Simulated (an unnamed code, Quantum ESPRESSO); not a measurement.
## ZnCd in the L10 ordering: electron–phonon coupling with Quantum ESPRESSO

Aim: mode couplings and λ of ZnCd in the L10 ordering by double-delta sums in Quantum ESPRESSO. The first relaxation steps of the session are not shown, so no cell shown is the starting entry, unless a step says so.

Main program and level: the unnamed code and Quantum ESPRESSO 7.5; DFT PBE, scalar-relativistic, plane waves, PAW, in the first sound run; inputs show where later runs differ.

The structure was built from a prototype and need not be the compound's stable phase.

**1. The cell after earlier relaxation steps**

The structure is tetragonal, space group P4/mmm (No. 123). The conventional cell has a = 3.013 Å, b = 3.013 Å, c = 4.233 Å, α = 90.00°, β = 90.00°, γ = 90.00°. Nearest to Cd lie 8 Zn at 3.00 Å and 4 Cd at 3.01 Å. Nearest to Zn lie 8 Cd at 3.00 Å and 4 Zn at 3.01 Å. Farther neighbours are not listed.

**2. Relaxing tightly for phonons**

Phonons are second derivatives about the minimum, so the remaining forces must be small: the thresholds are tightened. Earlier relaxation steps are not shown.

Input file input.yaml:

```yaml
crystal:
  lattice:
    - [3.0125591303, 0.0, 0.0]
    - [0.0, 3.0125591303, 0.0]
    - [0.0, 0.0, 4.2331740931]
  atoms:
    - { symbol: Cd, position: [0.0, 0.0, 0.0] }
    - { symbol: Zn, position: [0.5, 0.5, 0.5] }
kpoints:
  mp_grid: { grid: [10, 10, 8] }
hamiltonian:
  xc: pbe
scf:
  occupations: { method: methfessel_paxton, width: 0.2 }
output:
  forces: true
  stress: true
  eigenvalues: true
relax:
  adjacent_minimum: "off"
  f_tol: 0.001
  max_steps: 60
  cell: { stress_tol: 0.01 }
```

Command:

```
$ dft run input.yaml --threads 4 --pin off --max-ram 8192MiB --backend cpu --events-out ev --progress --plain --runs-dir out
```

Numbers of over 12 decimals in the logs are rounded to 6 here.

Output:

```text
[the first part of the log is left out]
  E_hartree    = 2092.993054
  E_xc         = -314.189424
  E_vxc        = -273.889592  (∫ρ·V_xc dr)
  E_paw        = -5907.948583  (= ΣΔE_a)
  E_vpaw       = -931.946599  (= ΣTr[D̂ρ^β])
  E_aug_tail   = -0.000340  (compensation charges beyond the density's cutoff)
  E_ewald      = -4094.489771
  E_smearing   = -0.003665  (= −TS)
  E_closure    = 0.000000  (closes the sum)
  Σ components = -11573.312236   (vs F -11573.312236, Δ=0.00e0)
--- Forces (eV/Å), atoms counted from 1 ---
  atom   1  Cd     0.00000000    -0.00000000     0.00000000
  atom   2  Zn    -0.00000000     0.00000000     0.00000000
  max |Σ_I F_I| component: 2.76e-30 eV/Å
--- Stress (GPa, compression-positive) ---
        0.001472       0.000000       0.000000
        0.000000       0.001472       0.000000
        0.000000       0.000000       0.002405
  P = ⅓ Tr σ = 0.0018 GPa (0.018 kbar)
--- Band table (eV; the first three rows and the last of 105) ---
  k-point 0: bands = ["-90.5797", "-51.6208", "-51.6208", "-51.6158", "2.6929", "2.9597", "3.2332", "3.7123", "3.7123", "3.9873", "4.8980", "5.0723", "5.3694", "5.3694", "5.4014", "11.4981", "13.6333", "19.6891", "19.6891", "23.6432"]
  k-point 1: bands = ["-90.5797", "-51.6208", "-51.6208", "-51.6159", "2.6978", "2.9733", "3.3783", "3.7192", "3.7192", "3.9890", "4.8921", "5.0632", "5.3532", "5.3532", "5.3993", "10.2239", "15.1469", "19.8734", "19.8734", "23.6575"]
  k-point 2: bands = ["-90.5797", "-51.6208", "-51.6208", "-51.6159", "2.7097", "3.0069", "3.7363", "3.7363", "3.8066", "3.9933", "4.8779", "5.0466", "5.3137", "5.3137", "5.3943", "8.4957", "17.5919", "20.4145", "20.4145", "23.6953"]
  k-point 104: bands = ["-90.5760", "-51.6512", "-51.6512", "-51.6108", "2.8387", "3.2051", "3.2051", "3.8800", "4.3730", "4.8622", "4.9921", "4.9921", "5.2944", "5.5395", "13.7162", "14.5168", "14.5168", "14.5759", "14.5759", "15.7365"]
--- Relaxed structure (6 steps of the walk, 6 accepted, 1 SCFs on fresh bases) ---
  F+E_penalty+E_count = -11573.31223607 eV   max|allowed force component| = 1.775e-30 eV/Å   (the final SCF, on the basis selected at the relaxed cell)
  cell:  # Å, volume = 38.4779 Å³
    - [2.996945, 0, 0.0]
    - [0, 2.996945, 0.0]
    - [0.0, 0.0, 4.284046]
  atoms:
    - { symbol: Cd, position: [0, 0, 0.0] }
    - { symbol: Zn, position: [0.5, 0.5, 0.5] }
```

Elapsed: 8.4 s, on 4 threads of Arm Neoverse V1, shared host; peak memory 0.4 GiB; 31 s of CPU time.

Step by step:

```
step  energy less that of the first step (eV)  largest force component (eV/Å)  pressure (GPa)  volume (Å³)
   1                                   0.0000                          0.0000           -0.01        38.42
   2                                  -0.0001                          0.0000            0.02        38.41
   3                                  -0.0001                          0.0000           -0.14        38.61
   4                                  -0.0003                          0.0000            0.03        38.44
   5                                  -0.0003                          0.0000            0.00        38.48
   6                                  -0.0003                          0.0000            0.00        38.48
   7                                  -0.0003                          0.0000            0.00        38.48
```

The log counts 1 steps on a newly chosen plane-wave basis, not all of them marked here; energy and pressure can jump at such steps.

```
conventional cell, symmetrised  before  after  change
                         a (Å)   3.013  2.997  -0.5 %
                         b (Å)   3.013  2.997  -0.5 %
                         c (Å)   4.233  4.284  +1.2 %
              volume (Å³/atom)   19.21  19.24  +0.2 %
```

The relaxed structure:

```cif
data_structure
_symmetry_space_group_name_H-M 'P 1'
_symmetry_Int_Tables_number 1
_cell_length_a 2.9969
_cell_length_b 2.9969
_cell_length_c 4.2840
_cell_angle_alpha 90.000
_cell_angle_beta 90.000
_cell_angle_gamma 90.000
_cell_volume 38.48
loop_
_atom_site_label
_atom_site_type_symbol
_atom_site_fract_x
_atom_site_fract_y
_atom_site_fract_z
_atom_site_occupancy
Cd1 Cd 0.00000 0.00000 0.00000 1
Zn2 Zn 0.50000 0.50000 0.50000 1
```

This step gave:

```yaml
pressure: 0.001783 GPa
volume_per_atom: 19.24 Å³
metallic_on_mesh: yes
gap_on_the_k_mesh: 0 eV
```

The largest force is now zero by symmetry and the largest stress component 0.0024 GPa.

**3. Second program, ground state**

ph.x needs a tightly converged ground state on the same k mesh; the cell is that of the step before.

This step: DFT PBE, scalar-relativistic, plane waves, GBRV ultrasoft pseudopotentials (Quantum ESPRESSO 7.5).

Input file pw.in:

```
&control
   calculation = 'scf'
   prefix = 'x'
   outdir = './tmp'
   pseudo_dir = './pseudo'
   tprnfor = .true.
   tstress = .true.
/
&system
   ibrav = 6
   celldm(1) = 5.6634044
   celldm(3) = 1.42947133
   nat = 2
   ntyp = 2
   ecutwfc = 52.0
   ecutrho = 416.0
   occupations = 'smearing'
   smearing = 'mv'
   degauss = 0.01469973
   nbnd = 26
/
&electrons
   conv_thr = 1.0d-11
   mixing_beta = 0.5
/
ATOMIC_SPECIES
 Cd    112.4140  Cd.upf
 Zn     65.3800  Zn.upf
ATOMIC_POSITIONS crystal
 Cd     0.000000000   0.000000000   0.000000000
 Zn     0.500000000   0.500000000   0.500000000
K_POINTS automatic
 8 8 6 0 0 0
```

Command:

```
$ OMP_NUM_THREADS=1 mpirun -n 4 pw.x -nk 4 -in pw.in > pw.x.log
```

Output:

```text
Program PWSCF v.7.5

     This program is part of the open-source Quantum ESPRESSO suite
     for quantum simulation of materials; please cite
         "P. Giannozzi et al., J. Phys.:Condens. Matter 21 395502 (2009);
         "P. Giannozzi et al., J. Phys.:Condens. Matter 29 465901 (2017);
         "P. Giannozzi et al., J. Chem. Phys. 152 154105 (2020);
     in publications or presentations arising from this work. More details at

     G-vector sticks info
     --------------------
     sticks:   dense  smooth     PW     G-vecs:    dense   smooth      PW
     Sum        1057     517    177                37197    13137    2341

     Using Slab Decomposition

     bravais-lattice index     =            6
     lattice parameter (alat)  =       5.6634  a.u.
     unit-cell volume          =     259.6619 (a.u.)^3
     number of atoms/cell      =            2
     number of atomic types    =            2
     number of electrons       =        32.00
     number of Kohn-Sham states=           26
     kinetic-energy cutoff     =      52.0000  Ry
     charge density cutoff     =     416.0000  Ry
     scf convergence threshold =      1.0E-11
     mixing beta               =       0.5000
     number of iterations used =            8  plain     mixing
     Exchange-correlation= SLA  PW   PBE  PBE
                           (   1   4   3   4   0   0   0)

     celldm(1)=   5.663404  celldm(2)=   0.000000  celldm(3)=   1.429471
     celldm(4)=   0.000000  celldm(5)=   0.000000  celldm(6)=   0.000000

     crystal axes: (cart. coord. in units of alat)
               a(1) = (   1.000000   0.000000   0.000000 )
               a(2) = (   0.000000   1.000000   0.000000 )
               a(3) = (   0.000000   0.000000   1.429471 )

     reciprocal axes: (cart. coord. in units 2 pi/alat)
               b(1) = (  1.000000  0.000000  0.000000 )
               b(2) = (  0.000000  1.000000  0.000000 )
               b(3) = (  0.000000  0.000000  0.699559 )

     PseudoPot. # 1 for Cd read from file:
     ./pseudo/Cd.upf
     Pseudo is Ultrasoft + core correction, Zval = 12.0
     Using radial grid of  889 points,  6 beta functions with:
                l(1) =   0
                l(2) =   0
                l(3) =   1
                l(4) =   1
                l(5) =   2
                l(6) =   2
     Q(r) pseudized with  6 coefficients,  rinner =    1.000   1.000   1.000
                                                       1.000   1.000

     PseudoPot. # 2 for Zn read from file:
     ./pseudo/Zn.upf
     Pseudo is Ultrasoft, Zval = 20.0
     Using radial grid of  943 points,  6 beta functions with:
                l(1) =   0
                l(2) =   0
                l(3) =   1
                l(4) =   1
                l(5) =   2
                l(6) =   2
     Q(r) pseudized with  8 coefficients,  rinner =    1.100   1.100   1.100
                                                       1.100   1.100

     atomic species   valence    mass     pseudopotential
     Cd               12.00   112.41400     Cd( 1.00)
     Zn               20.00    65.38000     Zn( 1.00)

     16 Sym. Ops., with inversion, found

   Cartesian axes

     site n.     atom                  positions (alat units)
         1        Cd     tau(   1) = (   0.0000000   0.0000000   0.0000000  )
         2        Zn     tau(   2) = (   0.5000000   0.5000000   0.7147357  )

     number of k points=    60  Marzari-Vanderbilt smearing, width (Ry)=  0.0147
                       cart. coord. in units 2pi/alat
        k(    1) = (   0.0000000   0.0000000   0.0000000), wk =   0.0052083
        k(    2) = (   0.0000000   0.0000000   0.1165932), wk =   0.0104167
        k(    3) = (   0.0000000   0.0000000   0.2331864), wk =   0.0104167
        k(    4) = (   0.0000000   0.0000000  -0.3497797), wk =   0.0052083
        k(    5) = (   0.0000000   0.1250000   0.0000000), wk =   0.0208333
        k(    6) = (   0.0000000   0.1250000   0.1165932), wk =   0.0416667
        k(    7) = (   0.0000000   0.1250000   0.2331864), wk =   0.0416667
        k(    8) = (   0.0000000   0.1250000  -0.3497797), wk =   0.0208333
        k(    9) = (   0.0000000   0.2500000   0.0000000), wk =   0.0208333
        k(   10) = (   0.0000000   0.2500000   0.1165932), wk =   0.0416667
        k(   11) = (   0.0000000   0.2500000   0.2331864), wk =   0.0416667
        k(   12) = (   0.0000000   0.2500000  -0.3497797), wk =   0.0208333
        k(   13) = (   0.0000000   0.3750000   0.0000000), wk =   0.0208333
        k(   14) = (   0.0000000   0.3750000   0.1165932), wk =   0.0416667
        k(   15) = (   0.0000000   0.3750000   0.2331864), wk =   0.0416667
        k(   16) = (   0.0000000   0.3750000  -0.3497797), wk =   0.0208333
[...]
k(   53) = (   0.3750000  -0.5000000   0.0000000), wk =   0.0208333
        k(   54) = (   0.3750000  -0.5000000   0.1165932), wk =   0.0416667
        k(   55) = (   0.3750000  -0.5000000   0.2331864), wk =   0.0416667
        k(   56) = (   0.3750000  -0.5000000  -0.3497797), wk =   0.0208333
        k(   57) = (  -0.5000000  -0.5000000   0.0000000), wk =   0.0052083
        k(   58) = (  -0.5000000  -0.5000000   0.1165932), wk =   0.0104167
        k(   59) = (  -0.5000000  -0.5000000   0.2331864), wk =   0.0104167
        k(   60) = (  -0.5000000  -0.5000000  -0.3497797), wk =   0.0052083

     Dense  grid:    37197 G-vectors     FFT dimensions: (  40,  40,  54)

     Smooth grid:    13137 G-vectors     FFT dimensions: (  25,  25,  40)

     Initial potential from superposition of free atoms

     starting charge      31.4998, renormalised to      32.0000

     negative rho (up, down):  2.269E-02 0.000E+00
     Starting wfcs are   22 randomized atomic wfcs +    4 random wfcs

     Self-consistent Calculation

     iteration #  1     ecut=    52.00 Ry     beta= 0.50
     Davidson diagonalization with overlap
     ethr =  1.00E-02,  avg # of iterations =  5.0

     negative rho (up, down):  2.291E-02 0.000E+00

     total energy              =    -575.05827642 Ry
     estimated scf accuracy    <       2.21989858 Ry

     iteration #  2     ecut=    52.00 Ry     beta= 0.50
     Davidson diagonalization with overlap
     ethr =  6.94E-03,  avg # of iterations =  2.0

     negative rho (up, down):  2.257E-02 0.000E+00

     total energy              =    -576.08447789 Ry
     estimated scf accuracy    <       1.84543065 Ry

     iteration #  3     ecut=    52.00 Ry     beta= 0.50
     Davidson diagonalization with overlap
     ethr =  5.77E-03,  avg # of iterations =  2.0

[...]
-114.6423 -68.8090 -68.7913 -68.7913   2.0252   2.2973   2.7762   3.0437
     3.0437   3.3145   4.1860   4.3512   4.6371   4.6371   4.6953   8.9240
    15.2318  19.3236  19.3236  23.0452  23.4516  25.9550  25.9550  26.5041
    26.8013  31.2135

          k = 0.0000 0.0000 0.2332 (  1654 PWs)   bands (ev):

  -114.6423 -68.8091 -68.7913 -68.7913   2.0424   2.3461   3.0691   3.0691
     3.3208   3.5132   4.1655   4.3492   4.5797   4.5797   4.6880   6.7314
    18.6997  20.2716  20.2716  23.0930  23.6587  23.7802  23.7802  25.5536
    25.8408  27.1259

          k = 0.0000 0.0000-0.3498 (  1666 PWs)   bands (ev):

  -114.6423 -68.8091 -68.7914 -68.7914   2.0510   2.3714   3.0824   3.0824
     3.3236   4.0738   4.1550   4.5505   4.5505   4.6842   5.0048   5.0077
    21.4821  21.4821  22.1383  22.1383  22.4539  22.5901  23.1209  23.8853
    25.4524  25.5739

          k = 0.0000 0.1250 0.0000 (  1655 PWs)   bands (ev):

  -114.6423 -68.8090 -68.7918 -68.7913   2.0907   2.3754   2.7861   2.9444
     3.0502   3.2525   4.2286   4.3861   4.5889   4.6548   4.6712  11.2122
    13.0898  16.6234  19.3597  23.2751  24.9559  25.2007  26.0389  27.5153
    27.8173  30.7300

          k = 0.0000 0.1250 0.1166 (  1645 PWs)   bands (ev):

  -114.6423 -68.8089 -68.7918 -68.7913   2.0985   2.4039   2.8361   3.0574
[...]
27.4372  31.1903

          k = 0.0000 0.1250 0.2332 (  1651 PWs)   bands (ev):

[...]
27.1233  28.8112

          k = 0.0000 0.1250-0.3498 (  1652 PWs)   bands (ev):

[...]
26.8158  28.4211

          k = 0.0000 0.2500 0.0000 (  1653 PWs)   bands (ev):

[...]
29.5899  30.6657

          k = 0.0000 0.2500 0.1166 (  1651 PWs)   bands (ev):

[...]
30.3904  30.6946

          k = 0.0000 0.2500 0.2332 (  1639 PWs)   bands (ev):

[...]
29.4008  30.8498

          k = 0.0000 0.2500-0.3498 (  1652 PWs)   bands (ev):

[...]
30.5898  31.7189

          k = 0.0000 0.3750 0.0000 (  1643 PWs)   bands (ev):

[...]
30.0480  31.3753

          k = 0.0000 0.3750 0.1166 (  1647 PWs)   bands (ev):

[...]
29.7270  30.0841

          k = 0.0000 0.3750 0.2332 (  1650 PWs)   bands (ev):

[...]
k = 0.0000 0.3750-0.3498 (  1646 PWs)   bands (ev):

[...]
k = 0.0000-0.5000 0.0000 (  1644 PWs)   bands (ev):

[...]
k = 0.0000-0.5000 0.1166 (  1636 PWs)   bands (ev):

[...]
k = 0.0000-0.5000 0.2332 (  1638 PWs)   bands (ev):

[...]
k = 0.0000-0.5000-0.3498 (  1644 PWs)   bands (ev):

[...]
k = 0.1250 0.1250 0.0000 (  1643 PWs)   bands (ev):

[...]
k = 0.1250 0.1250 0.1166 (  1647 PWs)   bands (ev):

[...]
k = 0.1250 0.1250 0.2332 (  1649 PWs)   bands (ev):

[...]
k = 0.1250 0.1250-0.3498 (  1668 PWs)   bands (ev):

[...]
k = 0.1250 0.2500 0.0000 (  1653 PWs)   bands (ev):

[...]
k = 0.1250 0.2500-0.3498 (  1640 PWs)   bands (ev):

[...]
k = 0.1250 0.3750-0.3498 (  1638 PWs)   bands (ev):

[...]
k = 0.1250-0.5000 0.0000 (  1642 PWs)   bands (ev):

[...]
k = 0.1250-0.5000 0.1166 (  1636 PWs)   bands (ev):

[...]
k = 0.1250-0.5000 0.2332 (  1640 PWs)   bands (ev):

[...]
k = 0.1250-0.5000-0.3498 (  1648 PWs)   bands (ev):

[...]
k = 0.2500 0.2500 0.1166 (  1651 PWs)   bands (ev):

[...]
k = 0.2500 0.2500 0.2332 (  1647 PWs)   bands (ev):

[...]
k = 0.2500 0.2500-0.3498 (  1642 PWs)   bands (ev):

[...]
k = 0.2500 0.3750 0.0000 (  1650 PWs)   bands (ev):

[...]
k = 0.2500 0.3750 0.1166 (  1644 PWs)   bands (ev):

[...]
k = 0.2500 0.3750 0.2332 (  1637 PWs)   bands (ev):

[...]
k = 0.2500 0.3750-0.3498 (  1640 PWs)   bands (ev):

[...]
k = 0.2500-0.5000 0.0000 (  1634 PWs)   bands (ev):

[...]
k = 0.2500-0.5000 0.1166 (  1640 PWs)   bands (ev):

[...]
k = 0.2500-0.5000 0.2332 (  1642 PWs)   bands (ev):

[...]
k = 0.2500-0.5000-0.3498 (  1636 PWs)   bands (ev):

[...]
k = 0.3750 0.3750 0.0000 (  1621 PWs)   bands (ev):

[...]
k = 0.3750 0.3750 0.1166 (  1636 PWs)   bands (ev):

[...]
k = 0.3750 0.3750 0.2332 (  1637 PWs)   bands (ev):

[...]
k = 0.3750 0.3750-0.3498 (  1646 PWs)   bands (ev):

[...]
k = 0.3750-0.5000 0.0000 (  1622 PWs)   bands (ev):

[...]
24.3478  24.9140

          k = 0.3750-0.5000 0.1166 (  1628 PWs)   bands (ev):

[...]
26.2575  27.3642

          k = 0.3750-0.5000 0.2332 (  1632 PWs)   bands (ev):

[...]
29.2445  30.3844

          k = 0.3750-0.5000-0.3498 (  1640 PWs)   bands (ev):

[...]
29.7093  30.4336

          k =-0.5000-0.5000 0.0000 (  1604 PWs)   bands (ev):

[...]
23.0269  23.8894

          k =-0.5000-0.5000 0.1166 (  1612 PWs)   bands (ev):

[...]
3.7025   4.3375   4.5272   4.5272   4.6451   4.8371  11.3143  11.3143
    12.7700  13.7718  17.3115  17.6629  17.6629  18.5162  24.1379  24.4907
    24.4907  25.7172

          k =-0.5000-0.5000 0.2332 (  1624 PWs)   bands (ev):

  -114.6419 -68.8085 -68.7947 -68.7947   2.1291   2.5039   2.5039   3.1087
     3.7025   4.2279   4.3641   4.3641   4.6065   4.8372  12.3408  12.3408
    12.9154  14.2775  15.6963  15.6963  16.2668  16.6813  26.9019  27.2454
    27.2454  28.9988

          k =-0.5000-0.5000-0.3498 (  1616 PWs)   bands (ev):

  -114.6419 -68.8086 -68.7946 -68.7946   2.1603   2.5242   2.5242   3.2005
     3.7029   4.1587   4.2850   4.2850   4.5861   4.8373  13.0095  13.8054
    13.8054  13.9003  13.9003  15.0289  15.4415  15.8253  29.4908  29.7224
    29.7224  31.7868

     the Fermi energy is    11.6277 ev

!    total energy              =    -576.26754777 Ry
     estimated scf accuracy    <          3.2E-13 Ry
     smearing contrib. (-TS)   =       0.00028048 Ry
     internal energy E=F+TS    =    -576.26782826 Ry

     The total energy is F=E-TS. E is the sum of the following terms:
     one-electron contribution =    -424.57725833 Ry
     hartree contribution      =     230.78093140 Ry
     xc contribution           =     -81.53205347 Ry
     ewald contribution        =    -300.93944785 Ry

     convergence has been achieved in  12 iterations

     negative rho (up, down):  2.284E-02 0.000E+00

     Forces acting on atoms (cartesian axes, Ry/au):

     atom    1 type  1   force =     0.00000000    0.00000000    0.00000000
     atom    2 type  2   force =     0.00000000    0.00000000    0.00000000

     Total force =     0.000000     Total SCF correction =     0.000000

     Computing stress (Cartesian axis) and pressure

     negative rho (up, down):  2.284E-02 0.000E+00
          total   stress  (Ry/bohr**3)                   (kbar)     P=       -8.19
   0.00006144   0.00000000   0.00000000            9.04        0.00        0.00
   0.00000000   0.00006144   0.00000000            0.00        9.04        0.00
   0.00000000   0.00000000  -0.00028998            0.00        0.00      -42.66

     Writing all to output data dir ./tmp/x.save/ :
     XML data file, charge density, pseudopotentials, collected wavefunctions

   JOB DONE.
```

This step gave:

- pressure: -0.8193 GPa

With these potentials, mesh and smearing the cell is at -0.82 GPa.

(Continued in part 2 of 5.)

[Logs are printed without paths, hosts, clocks, repeated set-up lines and the standing remarks that a program may print on its own settings, such as how far it seeks lower states.]

[Hosts, paths, dates, database ids (printed as entryN), source tags and the programs' standing remarks are cut or masked in the printed files.]
